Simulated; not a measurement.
## Bands, cutoff and cost in G0W0 for AlGaP2 (zincblende [001] superlattice)

Aim: see how the G0W0 gap of AlGaP2 (zincblende [001] superlattice) on LDA moves with empty bands and screening cutoff, and what each rung costs.

Main program and level: unnamed code; G0W0 on LDA, plane waves, PAW.

### 1. The structure

The cell holds 12 atoms: 3 Ga, 6 P and 3 Al. Its edges and angles: a = 3.830 Å, b = 3.830 Å, c = 16.219 Å, α = 90.0°, β = 90.0°, γ = 90.0°. It derives from GaP. Regions: GaP, 6 atoms (3 Ga and 3 P); AlP, 6 atoms (3 Al and 3 P). The structure's axis is c.

As a file:

```cif
data_structure
_symmetry_space_group_name_H-M 'P 1'
_symmetry_Int_Tables_number 1
_cell_length_a 3.8304
_cell_length_b 3.8304
_cell_length_c 16.2186
_cell_angle_alpha 90.000
_cell_angle_beta 90.000
_cell_angle_gamma 90.000
_cell_volume 237.96
loop_
_atom_site_label
_atom_site_type_symbol
_atom_site_fract_x
_atom_site_fract_y
_atom_site_fract_z
_atom_site_occupancy
Ga1 Ga 0.00000 0.00000 0.04293 1
P2 P 0.50000 0.00000 0.12566 1
Ga3 Ga 0.50000 0.50000 0.20831 1
P4 P 0.00000 0.50000 0.29097 1
Ga5 Ga 0.00000 0.00000 0.37370 1
P6 P 0.50000 0.00000 0.45672 1
Al7 Al 0.50000 0.50000 0.54038 1
P8 P 0.00000 0.50000 0.62431 1
Al9 Al 0.00000 0.00000 0.70831 1
P10 P 0.50000 0.00000 0.79232 1
Al11 Al 0.50000 0.50000 0.87625 1
P12 P 0.00000 0.50000 0.95991 1
```

The structure was relaxed with LDA. The runs that relaxed it are not among those shown. The default PAW set here is soft_2. Its files were made with PBE.

### 2. 179 empty bands, screening to 48 eV

Now the one-shot GW correction: screening in the RPA, then the self-energy of the levels asked for.

input.yaml

```yaml
crystal:
  lattice:
    - [3.8303724008, 0.0, 0.0]
    - [0.0, 3.8303724008, 0.0]
    - [0.0, 0.0, 16.2185947148]
  atoms:
    - { symbol: Ga, position: [0.0, 0.0, 0.042932529] }
    - { symbol: P, position: [0.5, 0.0, 0.1256594997] }
    - { symbol: Ga, position: [0.5, 0.5, 0.2083142228] }
    - { symbol: P, position: [0.0, 0.5, 0.2909689459] }
    - { symbol: Ga, position: [0.0, 0.0, 0.3736959166] }
    - { symbol: P, position: [0.5, 0.0, 0.4567228948] }
    - { symbol: Al, position: [0.5, 0.5, 0.5403833102] }
    - { symbol: P, position: [0.0, 0.5, 0.6243133087] }
    - { symbol: Al, position: [0.0, 0.0, 0.7083142228] }
    - { symbol: P, position: [0.5, 0.0, 0.7923151369] }
    - { symbol: Al, position: [0.5, 0.5, 0.8762451354] }
    - { symbol: P, position: [0.0, 0.5, 0.9599055508] }
kpoints:
  mp_grid: { grid: [4, 4, 2] }
hamiltonian:
  xc: lda
scf:
  occupations: { method: fixed }
gw:
  n_empty_bands: 179
  ecut_chi: 48
  qp_bands: [v4, c4]
  qp_kpoints: band_edges
  screening: { model: contour_deformation }
```

The run is started by

```sh
dft run input.yaml --threads 3 --pin off --max-ram 92160MiB --backend cuda --events-out ev --progress --plain --runs-dir out --devices 1 --max-vram 13GiB  # rebuilt from the run's record
```

Numbers of over 12 decimals in the logs are rounded to 6 here.

The log of the run:

```text
GPUs: using 1 of 1 available (devices: 1).
Engine: dft, x86_64-unknown-linux-gnu
Pseudopotentials: kind: paw
Pseudopotential: Ga, paw, valence charge 13, recommended cutoff 420 eV (normal), Ga.paw
Pseudopotential: P, paw, valence charge 5, recommended cutoff 420 eV (normal), P.paw
Pseudopotential: Al, paw, valence charge 3, recommended cutoff 420 eV (normal), Al.paw
Functional definition: SPW92
  exchange = slater_x
  correlation = pw_c
device memory: the entry about to start is reckoned to put 3.2 GiB on a device that reports 39.7 GiB free (of which the cap on the GPU budget leaves the run 13.0 GiB)
GPU FFT provider: cuFFT
GPU libraries: cuBLAS 13.8.2, cuFFT 12.4.0, cuSOLVER 12.3.4
Crystal: 12 atoms, lattice volume = 237.955 Å³
Basis set: ecut = 420 eV, 4647 PW (Γ)
Bands: 51, of which v1, the nominal top of the filled ones, is band 39 counted from 1 (38 counted from 0)
Symmetry: 8 space group operations
Space group: P-4m2 (ITA 115), of the structure as read, at distance tolerance 6.2e-5 Å
k-points: 12 of 32
Non-local potential: Ga, projectors of the file, l = 0: 2, l = 1: 2, l = 2: 3, l = 3: 1
Non-local potential: P, projectors of the file, l = 0: 2, l = 1: 2, l = 2: 2
Non-local potential: Al, projectors of the file, l = 0: 2, l = 1: 2, l = 2: 1
PAW form: soft (Blöchl's): semilocal exchange-correlation on the pseudo side does not see the compensation charge
PAW frozen core: Ga, regenerated for the run's functional, and the local potential with it (the file was generated under x = pbe(κ = 0.804, μ = 0.219515), c = pbe(β = 0.066725))
PAW frozen core: P, regenerated for the run's functional, and the local potential with it (the file was generated under x = pbe(κ = 0.804, μ = 0.219515), c = pbe(β = 0.066725))
PAW frozen core: Al, regenerated for the run's functional, and the local potential with it (the file was generated under x = pbe(κ = 0.804, μ = 0.219515), c = pbe(β = 0.066725))
PAW one-centre angular grid: Ga, 590 points (default); XC on 64 Gauss nodes
PAW one-centre angular grid: P, 110 points (default); XC on 64 Gauss nodes
PAW one-centre angular grid: Al, 110 points (default); XC on 64 Gauss nodes
Initial density: superposition of atomic densities (neutral atoms: chi_scale 0, normalization atom), corrected by the library's trained network
Initial wavefunctions: pseudopotential atomic-orbital guess
GPU buffer pool allocated for 87480 grid points (all kernels)
GPU transforms: local potential and band sums: pruned to the plane-wave sphere, on 25×25×120
Functional: x = slater, c = lda
SCF iter   1: F=—  HF=-17021.174341 eV  |F-HF|=—  |Δ(HF+E_count)|=         —  Δρ=5.33e-3  dr2=6.49e-2  ethr=1.77e-3  ⟨swp⟩=6.4  Hψ=2353  notcnv=0  defer=111
preconditioner: auto → Resta (q_TF=auto, 2.265 Å⁻¹)  ε∞=4.0  [insulator: Δε(μ)=1.310 eV  Ē_g=12.373 eV  n_scr=46 (ndim 8)  ℏωp=21.3 eV  f_vac=0.000  ε∞_Penn≈4.0]
SCF iter   2: F=—  HF=-17021.161224 eV  |F-HF|=—  |Δ(HF+E_count)|=   1.31e-2  Δρ=2.64e-3  dr2=1.33e-2  ethr=8.32e-5  ⟨swp⟩=2.8  Hψ=941  notcnv=0  defer=120
SCF iter   3: F=—  HF=-17021.158187 eV  |F-HF|=—  |Δ(HF+E_count)|=   3.04e-3  Δρ=5.76e-4  dr2=1.78e-3  ethr=1.70e-5  ⟨swp⟩=2.6  Hψ=816  notcnv=0  defer=120
SCF iter   4: F=—  HF=-17021.157968 eV  |F-HF|=—  |Δ(HF+E_count)|=   2.19e-4  Δρ=1.84e-4  dr2=1.02e-4  ethr=2.29e-6  ⟨swp⟩=3.5  Hψ=1064  notcnv=0  defer=120
SCF iter   5: F=—  HF=-17021.157969 eV  |F-HF|=—  |Δ(HF+E_count)|=   1.85e-6  Δρ=4.50e-5  dr2=6.27e-6  ethr=1.31e-7  ⟨swp⟩=2.0  Hψ=999  notcnv=0  defer=120
SCF iter   6: F=—  HF=-17021.157970 eV  |F-HF|=—  |Δ(HF+E_count)|=   7.25e-7  Δρ=2.89e-5  dr2=1.77e-6  ethr=8.04e-9  ⟨swp⟩=2.0  Hψ=1063  notcnv=0  defer=119
SCF iter   7: F=—  HF=-17021.157969 eV  |F-HF|=—  |Δ(HF+E_count)|=   1.14e-6  Δρ=6.11e-6  dr2=1.09e-7  ethr=2.27e-9  ⟨swp⟩=2.0  Hψ=1022  notcnv=0  defer=115
SCF iter   8: F=-17021.157969 eV  HF=-17021.157969 eV  |F-HF|=6.98e-9  |Δ(HF+E_count)|=   2.13e-8  Δρ=1.39e-6  dr2=9.85e-9  ethr=1.28e-10  ⟨swp⟩=15.7  Hψ=3118  notcnv=0
SCF 1 converged in 8 iterations: F = -17021.157969 eV  dr2 = 9.85e-9
  greatest PAW one-centre occupation: 0.994 electrons in one spin orbital (limit 2), on the Ga atom at site 0 (counted from 0), in its partial waves of l = 2
device memory: the entry about to start is reckoned to put 4.0 GiB (of the 4.0 GiB reckoned in all, the device holds 0.1 GiB already) on a device that reports 39.5 GiB free (of which the cap on the GPU budget leaves the run 12.9 GiB)
NSCF: frozen V_eff on 12 k-points
the band table was solved once the SCF had ended and its energy, with any forces and stress, was formed, with the checks that follow a solve (2589 applications of the Hamiltonian). They found nothing against the state; the energy, forces and stress were not computed again (output.eigenvalues in the input reference)
device memory: the entry about to start is reckoned to put 4.9 GiB on a device that reports 39.5 GiB free (of which the cap on the GPU budget leaves the run 13.0 GiB)
NSCF: frozen V_eff on 12 k-points
G₀W₀ screening: q 1/12
[... further progress lines ...]
SCF converged after 8 iterations
Free energy (F): -17021.157969 eV
Harris-Foulkes:  -17021.157969 eV  (|F-HF|=6.98e-9)
Internal energy: -17021.157969 eV  (E = F + TS)
E sigma→0 (E₀):  -17021.157969 eV
Fermi energy:    6.155881 eV
--- Per-component energies (eV) ---
  E_band       = -189.496773
  E_kinetic    = 847.409674
  E_local      = -11136.956184  (includes V_loc(G=0)·N_el)
  E_nonlocal   = 1526.832765
  E_hartree    = 5255.338862
  E_xc         = -694.712423
  E_vxc        = -633.043714  (∫ρ·V_xc dr)
  E_paw        = -10309.813179  (= ΣΔE_a)
  E_vpaw       = -1304.410365  (= ΣTr[D̂ρ^β])
  E_aug_tail   = -0.000350  (compensation charges beyond the density's cutoff)
  E_ewald      = -2515.313832
  E_core_change = 6.056698  (= ΣΔE_core)
  E_smearing   = -0.000000  (= −TS)
  E_closure    = -0.000000  (closes the sum)
  Σ components = -17021.157969   (vs F -17021.157969, Δ=0.00e0)
--- Band table (eV; the first three rows and the last of 12) ---
  k-point 0: bands = [... 35 lower, 5.2143, 6.1413, 6.1559, 6.1559, 7.4808, 7.8446, 7.9726, 8.1533, ... 8 higher]
  k-point 1: bands = [... 35 lower, 5.6827, 5.6827, 5.9868, 5.9868, 7.4651, 7.7849, 8.1958, 8.2464, ... 8 higher]
  k-point 2: bands = [... 35 lower, 5.3246, 5.4663, 5.4863, 5.9358, 8.2380, 8.6143, 8.7085, 8.8228, ... 8 higher]
  k-point 11: bands = [... 35 lower, 3.3822, 3.4299, 3.4451, 3.4451, 7.8915, 7.8915, 8.2650, 8.2650, ... 8 higher]
--- G₀W₀: contour deformation, 6 samples at zero and on the imaginary axis and 1 off it, 32 q-points, 179 empty bands' worth ---
  eigenvalues of the whole cell's RPA ε∞ on this k-mesh (on a slab, of 1 + 4πα/V) = 9.3063, 11.7842, 11.7842; static W/v taken at q = 0 is 0.079734
  bands read: the sum over 218 bands ends inside a degenerate multiplet in 1 slot, whose members it reads at an even weight; the widest, k=11: bands 218 to 219 (counted from 1) at 1/2 each
  gw.qp_kpoints: band_edges: 7 of 12 stored k-points solved, in 1 pass; an edge of the gap read off the rows below is read off those points alone
    valence top: of the k-points left out ik 4 came nearest to being solved in a further pass, in band 37 (counted from 1, as in the quasiparticle table): it holds the edge there only if its correction is more favourable than any solved in that band by at least 1.025 eV; those differ by 0.278 eV
    conduction bottom: of the k-points left out ik 9 came nearest to being solved in a further pass, in band 40 (counted from 1, as in the quasiparticle table): it holds the edge there only if its correction is more favourable than any solved in that band by at least 0.895 eV; those differ by 0.438 eV
    ik  band        ε_KS         Σx   Σc(E_QP)       V_xc       Z   E_QP_lin       E_QP  E_QP is
     0    36      5.2143   -16.1929     2.0666   -14.1190  0.7632     5.2069     5.2069  root
     0    37      6.1413   -16.4217     1.5633   -14.9577  0.7736     6.2405     6.2406  root
     0    38      6.1559   -16.8057     1.7823   -15.0906  0.7713     6.2230     6.2230  root
     0    39      6.1559   -16.8057     1.7823   -15.0906  0.7713     6.2230     6.2230  root
     0    40      7.4808    -5.8472    -3.6113    -9.9763  0.7906     8.0015     7.9987  root
     0    41      7.8446    -7.2120    -3.6441   -11.5566  0.7886     8.5504     8.5450  root
     0    42      7.9726    -7.1205    -3.6290   -11.4137  0.7900     8.6417     8.6368  root
     0    43      8.1533    -6.8761    -3.6839   -11.2739  0.7872     8.8730     8.8672  root
     1    36      5.6827   -16.0913     1.9369   -14.1808  0.7669     5.7092     5.7092  root
     1    37      5.6827   -16.0913     1.9369   -14.1808  0.7669     5.7092     5.7092  root
     1    38      5.9868   -16.8051     1.7921   -15.0691  0.7705     6.0429     6.0430  root
     1    39      5.9868   -16.8051     1.7921   -15.0691  0.7705     6.0429     6.0430  root
     1    40      7.4651    -5.9797    -3.6041   -10.1498  0.7899     8.0345     8.0311  root
     1    41      7.7849    -6.8111    -3.6117   -10.9959  0.7921     8.3615     8.3580  root
     1    42      8.1958    -7.2389    -3.7477   -11.7020  0.7865     8.9172     8.9112  root
     1    43      8.2464    -6.8158    -3.7477   -11.2840  0.7855     8.9730     8.9669  root
     2    36      5.3246   -16.3693     2.0700   -14.3057  0.7640     5.3311     5.3311  root
     2    37      5.4663   -16.1850     1.7966   -14.4407  0.7685     5.5185     5.5186  root
     2    38      5.4863   -16.2426     1.7756   -14.5232  0.7689     5.5424     5.5425  root
     2    39      5.9358   -16.8027     1.8803   -14.9827  0.7694     5.9961     5.9961  root
     2    40      8.2380    -6.4518    -3.7552   -10.8500  0.7873     8.8858     8.8810  root
     2    41      8.6143    -8.4299    -3.7123   -13.0300  0.7840     9.5117     9.5020  root
     2    42      8.7085    -8.9432    -3.6974   -13.6001  0.7829     9.6791     9.6679  root
     2    43      8.8228    -6.9786    -3.8534   -11.5641  0.7827     9.5619     9.5549  root
[...]
11    36      3.3822   -15.5315     2.5014   -12.9439  0.7440     3.2959     3.2961  root
    11    37      3.4299   -15.6309     2.6303   -12.8215  0.7405     3.2502     3.2508  root
    11    38      3.4451   -15.3745     2.5203   -12.7037  0.7433     3.2942     3.2946  root
    11    39      3.4451   -15.3745     2.5203   -12.7037  0.7433     3.2942     3.2946  root
    11    40      7.8915    -6.0017    -3.5452   -10.0822  0.7889     8.4299     8.4268  root
    11    41      7.8915    -6.0017    -3.5452   -10.0822  0.7889     8.4299     8.4268  root
    11    42      8.2650    -6.9745    -3.5662   -11.0848  0.7914     8.8123     8.8090  root
    11    43      8.2650    -6.9745    -3.5662   -11.0848  0.7914     8.8123     8.8090  root
```

The job ended after 30 s (1 × NVIDIA H100 80GB HBM3 (shared by 6 runs) with 3 threads of AMD EPYC 7R13 (Zen 3), shared host; peak memory 1.4 GiB).

The column dr2 measures how far the density is from self-consistency, as an energy; F and HF (Harris–Foulkes) agree once it is small.

This step gave:

```
bands summed                                 : 218
RPA ε∞ on this mesh (eigenvalues)            : 9.306, 11.78, 11.78
plane waves in the screening matrix          : 167
q-points in the mesh                         : 32
G0W0 gap on the mesh                         : 1.758 eV
k of the valence top                         : 0, 0, 0
k of the conduction bottom                   : 0, 0, 0
starting gap on the mesh                     : 1.309 eV
Z at the valence top                         : 0.7736
Z at the conduction bottom                   : 0.7906
least direct G0W0 gap on the computed points : 1.758 eV
```

The gap on the mesh goes from 1.31 eV to 1.76 eV, a correction of +0.45 eV, though a band edge has moved to another state.

### 3. 710 empty bands, screening to 120 eV

Bands and screening cutoff are moved together, since each hides the error of the other.

input.yaml, as its differences from that of step 2:

```diff
@@ -25,4 +25,4 @@
 gw:
-  n_empty_bands: 179
-  ecut_chi: 48
+  n_empty_bands: 710
+  ecut_chi: 120.0
   qp_bands: [v4, c4]
```

The log of the run:

```text
GPUs: using 1 of 1 available (devices: 1).
[...]
GPU FFT provider: cuFFT
GPU libraries: cuBLAS 13.8.2, cuFFT 12.4.0, cuSOLVER 12.3.4
Crystal: 12 atoms, lattice volume = 237.955 Å³
Basis set: ecut = 420 eV, 4647 PW (Γ)
Bands: 51, of which v1, the nominal top of the filled ones, is band 39 counted from 1 (38 counted from 0)
[... 1 set-up line as in the run before ...]
[...]
k-points: 12 of 32
[...]
GPU buffer pool allocated for 87480 grid points (all kernels)
[...]
SCF iter   1: F=—  HF=-17021.174341 eV  |F-HF|=—  |Δ(HF+E_count)|=         —  Δρ=5.33e-3  dr2=6.49e-2  ethr=1.77e-3  ⟨swp⟩=6.4  Hψ=2353  notcnv=0  defer=111
[...]
SCF iter   8: F=-17021.157969 eV  HF=-17021.157969 eV  |F-HF|=6.98e-9  |Δ(HF+E_count)|=   2.13e-8  Δρ=1.39e-6  dr2=9.85e-9  ethr=1.28e-10  ⟨swp⟩=15.7  Hψ=3118  notcnv=0
SCF 1 converged in 8 iterations: F = -17021.157969 eV  dr2 = 9.85e-9
[...]
NSCF: frozen V_eff on 12 k-points
[...]
G₀W₀ screening: q 1/12
[... further progress lines ...]
SCF converged after 8 iterations
Free energy (F): -17021.157969 eV
[...]
Internal energy: -17021.157969 eV  (E = F + TS)
E sigma→0 (E₀):  -17021.157969 eV
Fermi energy:    6.155881 eV
[...]
--- Band table (eV; the first three rows and the last of 12) ---
  k-point 0: bands = [... 35 lower, 5.2143, 6.1413, 6.1559, 6.1559, 7.4808, 7.8446, 7.9726, 8.1533, ... 8 higher]
  k-point 1: bands = [... 35 lower, 5.6827, 5.6827, 5.9868, 5.9868, 7.4651, 7.7849, 8.1958, 8.2464, ... 8 higher]
  k-point 2: bands = [... 35 lower, 5.3246, 5.4663, 5.4863, 5.9358, 8.2380, 8.6143, 8.7085, 8.8228, ... 8 higher]
  k-point 11: bands = [... 35 lower, 3.3822, 3.4299, 3.4451, 3.4451, 7.8915, 7.8915, 8.2650, 8.2650, ... 8 higher]
[...]
0    36      5.2143   -16.1929     1.6189   -14.1190  0.7576     4.7566     4.7592  root
     0    37      6.1413   -16.4217     1.0721   -14.9577  0.7666     5.7480     5.7494  root
     0    38      6.1559   -16.8057     1.2954   -15.0906  0.7645     5.7344     5.7361  root
     0    39      6.1559   -16.8057     1.2954   -15.0906  0.7645     5.7344     5.7361  root
     0    40      7.4808    -5.8472    -3.8512    -9.9763  0.7886     7.7595     7.7587  root
     0    41      7.8446    -7.2120    -3.9675   -11.5566  0.7862     8.2231     8.2217  root
     0    42      7.9726    -7.1205    -3.9384   -11.4137  0.7877     8.3287     8.3274  root
     0    43      8.1533    -6.8761    -3.9942   -11.2739  0.7844     8.5587     8.5569  root
[...]
11    40      7.8915    -6.0017    -3.8127   -10.0822  0.7865     8.1600     8.1592  root
    11    41      7.8915    -6.0017    -3.8127   -10.0822  0.7865     8.1600     8.1592  root
    11    42      8.2650    -6.9745    -3.8450   -11.0848  0.7890     8.5310     8.5303  root
    11    43      8.2650    -6.9745    -3.8450   -11.0848  0.7890     8.5310     8.5303  root
```

Elapsed: 56 s, on 1 × NVIDIA H100 80GB HBM3 (shared by 6 runs) with 3 threads; peak memory 2.9 GiB; 90 s of CPU time.

This step gave:

```yaml
bands_summed: 749
rpa_eps_infinity_on_this_mesh_eigenvalues: 9.138, 11.56, 11.56
plane_waves_in_the_screening_matrix: 713
q_points_in_the_mesh: 32
g0w0_gap_on_the_mesh: 2.009 eV
k_of_the_valence_top: 0, 0, 0
k_of_the_conduction_bottom: 0, 0, 0
starting_gap_on_the_mesh: 1.309 eV
z_at_the_valence_top: 0.7666
z_at_the_conduction_bottom: 0.7886
least_direct_g0w0_gap_on_the_computed_points: 2.009 eV
```

Against the run with 4×4×2 mesh, 179 empty bands, screening to 48 eV, the gap moves by +0.25 eV.

### 4. Side by side

Times are wall times on 1 × NVIDIA H100 80GB HBM3 (shared by 6 runs) with 3 threads of AMD EPYC 7R13 (Zen 3), shared host, good to a factor of about two.

```csv
mesh,files,frequency,bands summed,cutoff (eV),start (eV),G0W0 (eV),time,host memory (GiB)
4×4×2,default PAW,contour deformation,218,48,1.309,1.758,30 s,1.4
4×4×2,default PAW,contour deformation,749,120,1.309,2.009,56 s,2.9
```

The parts of the quasiparticle energy at the two band edges (eV; QP = start + Σx + Σc − Vxc):

```
      run               edge  start      Σx     Σc     Vxc     Z    QP
218 bands        valence top   6.14  -16.42   1.56  -14.96  0.77  6.24
218 bands  conduction bottom   7.48   -5.85  -3.61   -9.98  0.79  8.00
749 bands        valence top   6.14  -16.42   1.07  -14.96  0.77  5.75
749 bands  conduction bottom   7.48   -5.85  -3.85   -9.98  0.79  7.76
```

 Where G0W0 reorders the edges (218 bands and 749 bands), the two states listed lie further apart at the start than the starting gap.

### 5. What came out

```json
{"218 bands, 48 eV": "1.758 eV", "749 bands, 120 eV": "2.009 eV", "estimated limit in bands and cutoff": "2.11 eV", "mesh and start": "4×4×2, LDA"}
```

In words: A line in one over the bands through the two rungs gives 2.11 eV, +0.10 eV from the top rung; with two points alone it is an unchecked estimate. The rungs stand 0.35 eV (218 bands) and 0.10 eV (749 bands) from it. From 218 to 749 bands the gap moves by +0.25 eV. Σc changes by −0.49 eV at the valence top and −0.24 eV at the conduction bottom, so the valence edge carries most of the change. The 4×4×2 mesh is coarse for this cell (its supercell is 15 Å along the shortest edge). The RPA ε∞ on it, from the LDA start, is 9.14 and 11.56; such meshes misread the long-range screening, most where the gap is narrow. The many-body steps are scalar-relativistic: spin-orbit coupling is not in them.

[Paths, hosts, dates, memory and timing lines, banners, echoed tables and standing remarks are left out of the program output.]

[Logs are printed without paths, hosts, clocks, repeated set-up lines and the standing remarks that a program may print on its own settings, such as how far it seeks lower states.]

[Runs of the session that timed out or met a known fault of the program may be left out.]

[Cells called generated may have been cut or substituted from an entry of the Crystallography Open Database or the Materials Project.]

[Hosts, paths, dates, database ids (printed as entryN), source tags and the programs' standing remarks are cut or masked in the printed files.]
